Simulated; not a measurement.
# Which settings matter for the resistivity of In2Au (Fm-3m)

Aim: find which meshes, smearing and cutoff the coupling and resistivity of In2Au (Fm-3m) need.

Program: an electronic-structure code. Level of theory: DFT PBEsol, scalar-relativistic, plane waves, PAW. Results are calculated unless marked as measured.

## 1. The structure

The structure is cubic, space group Fm-3m (No. 225). Conventional cell: a = 6.502 Å, b = 6.502 Å, c = 6.502 Å, α = 90.00°, β = 90.00°, γ = 90.00°. In has 4 Au at 2.82 Å nearest. Au has 8 In at 2.82 Å nearest. Farther neighbours are not listed.

## 2. Relaxation

Lattice constant and positions set the bands and the force constants, so the cell is relaxed first.

Contents of input.yaml:

```yaml
crystal:
  lattice:
    - [0.0, 3.251, 3.251]
    - [3.251, 0.0, 3.251]
    - [3.251, 3.251, 0.0]
  atoms:
    - { symbol: In, position: [0.25, 0.25, 0.25] }
    - { symbol: In, position: [0.75, 0.75, 0.75] }
    - { symbol: Au, position: [0.0, 0.0, 0.0] }
kpoints:
  mp_grid: { grid: [8, 8, 8] }
hamiltonian:
  xc: pbesol
scf:
  occupations: { method: gaussian, width: 0.1 }
output:
  forces: true
  stress: true
  eigenvalues: true
relax:
  adjacent_minimum: "off"
  f_tol: 0.005
  max_steps: 80
  cell: { stress_tol: 0.05 }
```

Command:

```bash
$ dft run input.yaml --threads 4 --pin off --max-ram 16384MiB --backend cpu --events-out ev --progress --plain --runs-dir out
```

Numbers of over 12 decimals in the logs are rounded to 6 here.

The log of the run:

```text
[the first part of the log is left out]
  E_paw        = -17731.691646  (= ΣΔE_a)
  E_vpaw       = -966.364455  (= ΣTr[D̂ρ^β])
  E_aug_tail   = 0.001432  (compensation charges beyond the density's cutoff)
  E_ewald      = -4807.277226
  E_core_change = 0.781284  (= ΣΔE_core)
  E_smearing   = -0.001848  (= −TS)
  E_closure    = -0.000000  (closes the sum)
  Σ components = -24058.680220   (vs F -24058.680220, Δ=0.00e0)
--- Forces (eV/Å), atoms counted from 1 ---
  atom   1  In    -0.00000000     0.00000000     0.00000000
  atom   2  In     0.00000000    -0.00000000    -0.00000000
  atom   3  Au    -0.00000000     0.00000000    -0.00000000
  max |Σ_I F_I| component: 2.78e-17 eV/Å
--- Stress (GPa, compression-positive) ---
        0.000128       0.000000       0.000000
        0.000000       0.000128      -0.000000
        0.000000       0.000000       0.000128
  P = ⅓ Tr σ = 0.0001 GPa (0.001 kbar)
--- Band table (eV; the first three rows and the last of 29) ---
  k-point 0: bands = ["-93.8999", "-45.2716", "-45.2716", "-45.2716", "-2.2939", "-2.2939", "-2.1462", "-2.1462", "-2.1462", "-1.8779", "-1.8779", "-1.8779", "-1.6837", "-1.6837", "2.6008", "6.9562", "6.9562", "6.9562", "7.8068", "7.8068", "12.7232", "15.5727", "15.5727", "15.5727", "16.2251", "16.2251", "16.2251"]
  k-point 1: bands = ["-93.8999", "-45.2716", "-45.2716", "-45.2716", "-2.2714", "-2.2714", "-2.1461", "-2.1355", "-2.1355", "-1.8871", "-1.8871", "-1.8820", "-1.7086", "-1.7086", "2.7858", "6.8302", "7.0063", "7.0063", "7.7877", "7.7877", "12.3226", "14.0263", "14.9056", "14.9056", "16.3034", "16.6730", "16.6730"]
  k-point 2: bands = ["-93.8999", "-45.2717", "-45.2716", "-45.2716", "-2.2073", "-2.2073", "-2.1357", "-2.1050", "-2.1050", "-1.9141", "-1.9141", "-1.9036", "-1.7779", "-1.7779", "3.3225", "6.5496", "7.1177", "7.1177", "7.7591", "7.7591", "10.5146", "13.8202", "14.1255", "14.1255", "16.0861", "16.5459", "16.5459"]
  k-point 28: bands = ["-93.8999", "-45.2717", "-45.2717", "-45.2716", "-2.1540", "-2.1540", "-2.1423", "-2.0821", "-1.9953", "-1.9953", "-1.9545", "-1.9032", "-1.8452", "-1.8452", "6.1348", "6.1348", "7.0721", "7.2217", "7.6415", "8.0180", "8.6413", "8.6413", "10.4137", "16.1022", "16.1022", "17.5110", "18.2393"]
--- Relaxed structure (4 steps of the walk, 4 accepted, 1 SCFs on fresh bases) ---
  F+E_penalty+E_count = -24058.68021960 eV   max|allowed force component| = 5.166e-17 eV/Å   (the final SCF, on the basis selected at the relaxed cell)
  cell:  # Å, volume = 69.8712 Å³
    - [0, 3.269059, 3.269059]
    - [3.269059, 0, 3.269059]
    - [3.269059, 3.269059, 0]
  atoms:
    - { symbol: In, position: [0.25, 0.25, 0.25] }
    - { symbol: In, position: [0.75, 0.75, 0.75] }
    - { symbol: Au, position: [0, 0, 0] }
```

The job ended after 4.4 s (4 threads of Arm Neoverse V2, shared host; peak memory 0.4 GiB).

Step by step:

```tsv
step	energy less that of the first step (eV)	largest force component (eV/Å)	pressure (GPa)	volume (Å³)
1	0.0000	0.0000	1.30	68.72
2	-0.0006	0.0000	-1.01	70.90
3	-0.0042	0.0000	-0.06	69.93
4	-0.0042	0.0000	0.00	69.87
5	-0.0046	0.0000	0.00	69.87
```

The log counts 1 steps on a newly chosen plane-wave basis, not all of them marked here; energy and pressure can jump at such steps.

```tsv
conventional cell, symmetrised	before	after	change
a (Å)	6.502	6.538	+0.6 %
b (Å)	6.502	6.538	+0.6 %
c (Å)	6.502	6.538	+0.6 %
volume (Å³/atom)	22.91	23.29	+1.7 %
```

The relaxed structure:

```xyz
3
Lattice="0.0000 3.2691 3.2691 3.2691 0.0000 3.2691 3.2691 3.2691 0.0000" Properties=species:S:1:pos:R:3 pbc="T T T"
In    1.6345    1.6345    1.6345
In    4.9036    4.9036    4.9036
Au    0.0000    0.0000    0.0000
```

This step gave:

* pressure: 1.28e-4 GPa
* volume per atom: 23.29 Å³
* metallic on mesh: yes
* gap on the k-mesh: 0 eV

The largest force is now zero by symmetry and the largest stress component 1.3e-4 GPa, small enough for phonons.

## 3. Resistivity: k mesh 8×8×8

The k mesh carries the ground state and the response; it alone departs from the middle rung (q 2×2×2, k 6×6×6, scattering 8×8×8, Methfessel–Paxton 0.2 eV or Gaussian 0.15 eV for a magnet, default cutoff).

Contents of input.yaml:

```yaml
crystal:
  lattice:
    - [0.0, 3.2690589924, 3.2690589924]
    - [3.2690589924, 0.0, 3.2690589924]
    - [3.2690589924, 3.2690589924, 0.0]
  atoms:
    - { symbol: In, position: [0.25, 0.25, 0.25] }
    - { symbol: In, position: [0.75, 0.75, 0.75] }
    - { symbol: Au, position: [0.0, 0.0, 0.0] }
kpoints:
  mp_grid: { grid: [8, 8, 8] }
hamiltonian:
  xc: pbesol
scf:
  occupations: { method: methfessel_paxton, width: 0.2 }
output:
  eigenvalues: true
phonons:
  method: dfpt
  qmesh: [2, 2, 2]
  temperatures: { t_max: 1000, t_step: 50 }
  qpath:
    path:
      - [[0.0, 0.0, 0.0], [0.5, 0.0, 0.5], [0.625, 0.25, 0.625]]
      - [[0.375, 0.375, 0.75], [0.0, 0.0, 0.0], [0.5, 0.5, 0.5], [0.5, 0.25, 0.75], [0.5, 0.0, 0.5]]
    npoints: 10
  electrical_resistivity:
    mesh: [8, 8, 8]
    temperatures: [20.0, 50.0, 80.0, 100.0, 150.0, 200.0, 273.0, 300.0, 400.0, 500.0, 600.0, 800.0]
  superconductivity: { mesh: [8, 8, 8], eliashberg_equations: false }
```

The log of the run:

```text
[...]
Crystal: 3 atoms, lattice volume = 69.871 Å³
Basis set: ecut = 420 eV, 1363 PW (Γ), exchange–correlation on 64×64×64 points (8 copies of the dense FFT grid, shifted against one another)
Bands: 27, of which v1, the nominal top of the filled ones, is band 23 counted from 1 (22 counted from 0)
Symmetry: 48 space group operations
k-points: 29 of 512
[...]
SCF iter   1: F=—  HF=-24058.678757 eV  |F-HF|=—  |Δ(HF+E_count)|=         —  Δρ=3.91e-3  dr2=9.19e-3  ethr=1.77e-3  ⟨swp⟩=5.5  Hψ=3051  notcnv=0
[...]
SCF iter   8: F=-24058.677093 eV  HF=-24058.677093 eV  |F-HF|=3.64e-12  |Δ(HF+E_count)|=  2.18e-11  S|Δr|=    0.00e0  Δρ=2.08e-8  dr2=2.03e-13  ethr=1.00e-12  ⟨swp⟩=7.0  Hψ=4035  notcnv=0
SCF 1 converged in 8 iterations: F = -24058.677093 eV  dr2 = 2.03e-13
[...]
phonons: the bands overlap, so this run is a metal and interpolates without the dipole-dipole term. If the crystal is really an insulator or semiconductor, its LO-TO splitting is missing
NSCF: frozen V_eff on 29 k-points
WARN: eigensolver did not converge (k=27): 1 band(s) unlocked after 20 sweeps at ethr=2.17e-12 eV (storage-precision floor; scheduled 1.00e-12 eV) (lowest unlocked band 26, counted from 0; max residual 7.60e-6 eV among the unlocked bands, 7.60e-6 eV over every band; other slots of this pass that fall short are told together in one closing line; warning suppressed until the next SCF loop or pass starts)
[...]
DFPT response loops at q = (0, 0, 0) (fractional): preconditioner auto → Kerker (q_TF=auto, 2.535 Å⁻¹) (partly filled bands, converged f_vac=0.042); β = 1.00, the filter's whole step (`scf.mixing.beta` (0.50) is not read by the response loops under this deck's `scf.mixing.preconditioner`; to damp them name `kerker` or `kerker_dos`, under which they read `scf.mixing.beta`, and type it under 1.00, their step now; both keys bind the ground state too); Broyden in place of MSR1
[...]
SCF iter   1: F=—  HF=-24058.678757 eV  |F-HF|=—  |Δ(HF+E_count)|=         —  Δρ=3.91e-3  dr2=9.19e-3  ethr=1.77e-3  ⟨swp⟩=5.5  Hψ=3051  notcnv=0
[...]
SCF iter   8: F=-24058.677093 eV  HF=-24058.677093 eV  |F-HF|=3.64e-12  |Δ(HF+E_count)|=  5.82e-11  S|Δr|=    0.00e0  Δρ=2.04e-8  dr2=2.04e-13  ethr=1.00e-12  ⟨swp⟩=3.3  Hψ=2095  notcnv=0
SCF 2 converged in 8 iterations: F = -24058.677093 eV  dr2 = 2.04e-13
[...]
SCF converged after 8 iterations
Stability not checked: this state was not tested for a lower state beside it, because cold or Methfessel-Paxton smearing, or corrected tetrahedra, fill the levels in a way that the test cannot read (fill_not_monotonic; see scf.lower_state_search)
Free energy (F): -24058.677093 eV
[...]
Internal energy: -24058.682572 eV  (E = F + TS)
E sigma→0 (E₀):  -24058.678462 eV
Entropy (-TS):   0.005479 eV (1.826 meV/atom)
Fermi energy:    12.464797 eV
[...]
--- Band table (eV; the first three rows and the last of 29) ---
  k-point 0: bands = [... 19 lower, 7.8066, 12.7233, 15.5727, 15.5727, 15.5727, 16.2249, 16.2249, 16.2249]
  k-point 1: bands = [... 19 lower, 7.7875, 12.3226, 14.0262, 14.9055, 14.9055, 16.3033, 16.6728, 16.6728]
  k-point 2: bands = [... 19 lower, 7.7589, 10.5144, 13.8201, 14.1253, 14.1253, 16.0861, 16.5459, 16.5459]
  k-point 28: bands = [... 19 lower, 8.0177, 8.6412, 8.6412, 10.4136, 16.1022, 16.1022, 17.5109, 18.2391]
--- Phonons (Γ-DFPT): 2 representative perturbations + reference (Σ response iterations 8) ---
  ASR residual: 1.055e-5 → 0.000e0 eV/Å²; symmetrization residual: 2.673e-7 eV/Å²
  ASR residual per site (eV/Å²): 6.19e-6 6.19e-6 1.05e-5
  Γ frequencies (cm⁻¹): 0.00 0.00 0.00 119.06 119.06 119.06 120.60 120.60 120.60
--- Phonons (arbitrary-q DFPT): 3 irreducible q on the 2×2×2 mesh ---
  q = [0.0000, 0.0000, 0.0000] (star 1, of the zone-centre solve; hermiticity 9.43e-8, symmetrization 2.41e-12): -0.00 -0.00 0.00 119.06 119.06 119.06 120.60 120.60 120.60
  q = [0.0000, 0.0000, -0.5000] (star 4, 2 solved perturbations on 150 of 512 k-point pairs; hermiticity 4.21e-6, symmetrization 2.42e-6): 32.88 32.88 79.99 102.08 102.08 121.11 123.62 133.87 133.87
  q = [0.0000, -0.5000, -0.5000] (star 3, 4 solved perturbations in 308 linear systems a pass and spin channel, the states on 95 of 512 k-point pairs; hermiticity 1.93e-8, symmetrization 2.44e-10): 53.88 53.88 76.65 77.91 77.91 90.14 145.62 149.61 149.61
  sum rule: each row above includes the acoustic sum rule's correction from the zone centre's row sums; it moved no ω² by more than (0.12 cm⁻¹)²
  mesh force constants: q→R imaginary residual 3.92e-17; ASR residual 1.055e-5 → 0.000e0 eV/Å²; symmetrization residual 2.665e-15 eV/Å²
  interpolated dispersion: 62 rows × 9 modes
  density of states and harmonic sums: on the 16×16×16 q-mesh, interpolated from the force constants of a 2×2×2 supercell (no non-analytic term)
  largest difference from the sums on the solved wave vectors: F 1.04e-1 eV, S 1.37e-4 and C_V 3.23e-5 eV/K
  zero-point energy: 0.053238 eV/cell   skipped modes (ω ≤ 0): 3   left out of the sums: 8.14e-5 of the cell's modes: C_V's classical limit lies that fraction below 3 k_B per atom; for a crystal, a wire or a layer, F and S can be off by more, and a phonons.interpolated_qmesh denser along its periods is the remedy for the sampling
--- Electrical resistivity: potentials and phonons of a 2×2×2 supercell ---
  scattering by harmonic phonons alone, with no dipole-dipole term; scattering by other electrons, impurities, surfaces and spin disorder is left out, and so is spin–orbit coupling
  the resistivity is that of a variational response, whose dependence on the energy is improved iteratively
  at the Fermi level of each mesh (of a tensor a third of its trace):
           mesh   spin    states/(eV spin)  plasma energy (eV)         λ      λ_tr    ħω_log (meV)
          8×8×8                     0.5292              6.4303    0.4046    0.3673           8.134
          4×4×4                     0.4264              4.9673    0.3356    0.3178           9.137
  resistivity on the deck's mesh, µΩ·cm:
     T (K)       trace/3  mesh converged            xx            yy            zz    lowest order   relaxation time
     20.00     1.2847e-1              no     1.2847e-1     1.2847e-1     1.2847e-1       1.7432e-1         1.5120e-1
     50.00      1.0691e0              no      1.0691e0      1.0691e0      1.0691e0        1.1702e0          1.1667e0
     80.00      2.2700e0              no      2.2700e0      2.2700e0      2.2700e0        2.3620e0          2.4677e0
    100.00      3.0584e0              no      3.0584e0      3.0584e0      3.0584e0        3.1451e0          3.3223e0
    150.00      4.9458e0              no      4.9458e0      4.9458e0      4.9458e0        5.0367e0          5.3690e0
    200.00      6.7562e0              no      6.7562e0      6.7562e0      6.7562e0        6.8636e0          7.3343e0
    273.00      9.3232e0              no      9.3232e0      9.3232e0      9.3232e0        9.4617e0          1.0125e1
    300.00      1.0257e1              no      1.0257e1      1.0257e1      1.0257e1        1.0408e1          1.1142e1
    400.00      1.3672e1              no      1.3672e1      1.3672e1      1.3673e1        1.3871e1          1.4864e1
    500.00      1.7048e1              no      1.7048e1      1.7048e1      1.7048e1        1.7297e1          1.8546e1
    600.00      2.0410e1              no      2.0410e1      2.0410e1      2.0410e1        2.0703e1          2.2213e1
    800.00      2.7123e1              no      2.7123e1      2.7123e1      2.7123e1        2.7508e1          2.9533e1
  mean free path at 20 K (of a tensor a third of its trace): 1348 nm by what each carries, 1023 by the Fermi surface alone
  Hall coefficient in a weak field at 20 K (a third of the trace): 3.218e-10 m³/C (how far it moves between the two finest meshes is not known); by each state's relaxation time: 3.408e-10 m³/C; by a constant relaxation time: 2.257e-11 m³/C
[...]
the resistivity times a path that all electrons share, by the Fermi surface of the deck's mesh alone (a third of the trace): 1.315e-15 Ω·m²
  not converged in the mesh (λ; λ_tr; the resistivity at 20 K by 14.49 %; the resistivity at 50 K by 30.95 %; the resistivity at 80 K by 38.68 %; the resistivity at 100 K by 40.93 %; the resistivity at 150 K by 43.51 %; the resistivity at 200 K by 45.05 %; the resistivity at 273 K by 47.40 %; the resistivity at 300 K by 48.14 %; the resistivity at 400 K by 51.42 %; the resistivity at 500 K by 54.57 %; the resistivity [...]
  vibrations of 8 cells: unjudged by the run; compare a larger repeat
  the changes of the potential over all sites missed a rigid shift's by 0.00 % (the site terms' by 0.07 %)
  at the force constants' own smearing the fine mesh and the k-points of their solves give squared frequencies that differ by 8.9 % of the larger at the most, at (0, -0.5, -0.5)
--- Superconductivity: potentials and phonons of a 2×2×2 supercell ---
  pairing by harmonic phonons, in the closed forms alone; spin fluctuations are left out, and so is spin–orbit coupling
           mesh         λ    ħω_log (meV)  μ* declared at (meV)
          8×8×8    0.4046           8.134               10.584
          4×4×4    0.3356           9.137               11.352
  λ by the species' shares of the modes' patterns: In 0.2422, Au 0.1624
  transition temperature on the deck's mesh (K), isotropic and anisotropic, restricted to the Fermi surface (FSR) and over the full bandwidth (FBW), and the last with the density of states resolved in a narrower window:
        μ*   McMillan   Allen–Dynes      iso. FSR      iso. FBW    aniso. FSR    aniso. FBW  narrow window
      0.08      0.650         0.662             -             -             -             -              -
      0.10      0.423         0.430             -             -             -             -              -
      0.12      0.253         0.257             -             -             -             -              -
      0.13      0.188         0.191             -             -             -             -              -
      0.14      0.135         0.137             -             -             -             -              -
      0.16      0.062         0.063             -             -             -             -              -
      0.20      0.006         0.006             -             -             -             -              -
  not judged without the Eliashberg equations: between neighbouring meshes, the two finest first, λ moves by 17.07 %
  vibrations of 8 cells: unjudged by the run; compare a larger repeat
[...]
```

The job ended after 1.8 min (4 threads; peak memory 2.3 GiB; 6.8 min of CPU time).

In the SCF lines HF is the Harris–Foulkes energy and dr2 the Hartree energy of the density residual, in eV; the loop may stop once dr2 is under the threshold and the program's other checks hold. Hψ counts applications of the Hamiltonian.

Numbers from this step:

* zero point energy: 0.05324 eV/cell
* share of imaginary modes in the plain interpolation between solved wavevectors: 0
* highest frequency, solved or plainly interpolated: 153 cm⁻¹
* Debye temperature (second moment): 191 K
* resistivity at 300 K: 10.26 μΩ cm
* coupling constant λ: 0.4046
* density of states at the Fermi level: 0.5292 states/eV a spin and cell
* log mean phonon energy ħω_log: 8.134 meV
* transport coupling constant λ_tr: 0.3673, 0.3673, 0.3673 (xx, yy, zz)
* Drude plasma energy: 6.43, 6.43, 6.43 eV (xx, yy, zz)
* resistivity times mean free path: 13.15, 13.15, 13.15 × 10⁻¹⁶ Ω m² (xx, yy, zz)
* second-moment phonon energy ħω₂: 10.58 meV

Solved on the 2×2×2 mesh alone; all other wavevectors are interpolated. The phonon branches at the labelled points (cm⁻¹):

```tsv
point	branch 1	branch 2	branch 3	branch 4	branch 5	branch 6	branch 7	branch 8	branch 9
Γ	0	0	0	119	119	119	121	121	121
halfway	28	28	69	98	98	100	131	140	140
X	54	54	77	78	78	90	146	150	150
halfway	53	57	71	76	80	99	143	148	150
U	49	62	65	77	85	112	137	145	148
jump to K	49	62	65	77	85	112	137	145	148
halfway	29	30	70	94	107	108	129	133	139
Γ	0	0	0	119	119	119	121	121	121
halfway	23	23	63	102	108	108	130	130	134
L	33	33	80	102	102	121	124	134	134
halfway	42	46	75	85	92	123	128	138	144
W	59	60	60	74	80	127	127	140	153
halfway	55	56	68	75	80	106	142	144	152
X	54	54	77	78	78	90	146	150	150
```

The phonon branches as a text plot (rows in cm⁻¹):

```
    150 |         **********                           **********
    143 |      *****************                     **    ******
    137 |    ** **       ** *** **          **   ********** *
    131 |  **  *           * ********    ********    **    *
    124 | *****             *    *****  ***     ************
    118 |***               * **     ******      ***
    112 |  **            **    ******    ***   *            **
    105 |   ***         *      *****      ********
     99 |      *       *     **  *                ***         *
     92 |       *   ***     *   *                   ****       **
     86 |        ***     *** ***                     ** *
     80 |       * ******* ***                  ******* **********
     73 |             ****  ****             **       ** ********
     67 |      *        * **    *                       *   **
     61 |    **         ***      *          *            ****
     54 |           *****  *               *            **  *****
     48 |   *     **     ****     **                  ***
     41 |        *          ***           *         ***
     35 |  *    *            ***    *           *****
     29 |      *                *        *   ***
     22 |    **                  *          *
     16 | * *                     ** *  * **
     10 |  *                        *    *
      3 |**                          ****
         Γ           X  U|K            Γ         L        W     X
```

The Eliashberg function α²F has structure finer than the step of the table below, so its rows give means over 1 meV, whole bins alone (the curve runs from 0.073 to 18.6 meV). Peaks (meV: height): α²F 5.6: 0.144, 9.1: 0.211, 12.2: 0.190, 16.9: 0.381; α²F tr 6.3: 0.136, 9.1: 0.205, 12.2: 0.167, 17.0: 0.409.

Table of Eliashberg function α²F by phonon energy; means over each step:

```tsv
phonon energy (meV)	α²F	α²F tr
1	4.4e-4	1.7e-4
2	0.00649	0.00284
3	0.0239	0.0130
4	0.0804	0.0615
5	0.141	0.122
6	0.134	0.131
7	0.0744	0.0740
8	0.0352	0.0298
9	0.127	0.122
10	0.0744	0.0843
11	0.114	0.116
12	0.170	0.152
13	0.162	0.125
14	0.103	0.0846
15	0.0544	0.0529
16	0.164	0.154
17	0.310	0.332
18	0.134	0.153
```

Resistivity, by row:

```tsv
T (K)	ρ_xx (μΩ cm)	ρ_yy	ρ_zz	ρ by Ziman's lowest order, mean	ρ by relaxation times, mean	within 2 % of the coarser mesh
20	0.1285	0.1285	0.1285	0.1743	0.1512	no
50	1.069	1.069	1.069	1.17	1.167	no
80	2.27	2.27	2.27	2.362	2.468	no
100	3.058	3.058	3.058	3.145	3.322	no
150	4.946	4.946	4.946	5.037	5.369	no
200	6.756	6.756	6.756	6.864	7.334	no
273	9.323	9.323	9.323	9.462	10.13	no
300	10.26	10.26	10.26	10.41	11.14	no
400	13.67	13.67	13.67	13.87	14.86	no
500	17.05	17.05	17.05	17.3	18.55	no
600	20.41	20.41	20.41	20.7	22.21	no
800	27.12	27.12	27.12	27.51	29.53	no
```

(Part 1 of 7 ends here.)

[Logs are printed without paths, hosts, clocks, repeated set-up lines and the standing remarks that a program may print on its own settings, such as how far it seeks lower states.]

[Hosts, paths, dates, database ids (printed as entryN), source tags and the programs' standing remarks are cut or masked in the printed files.]
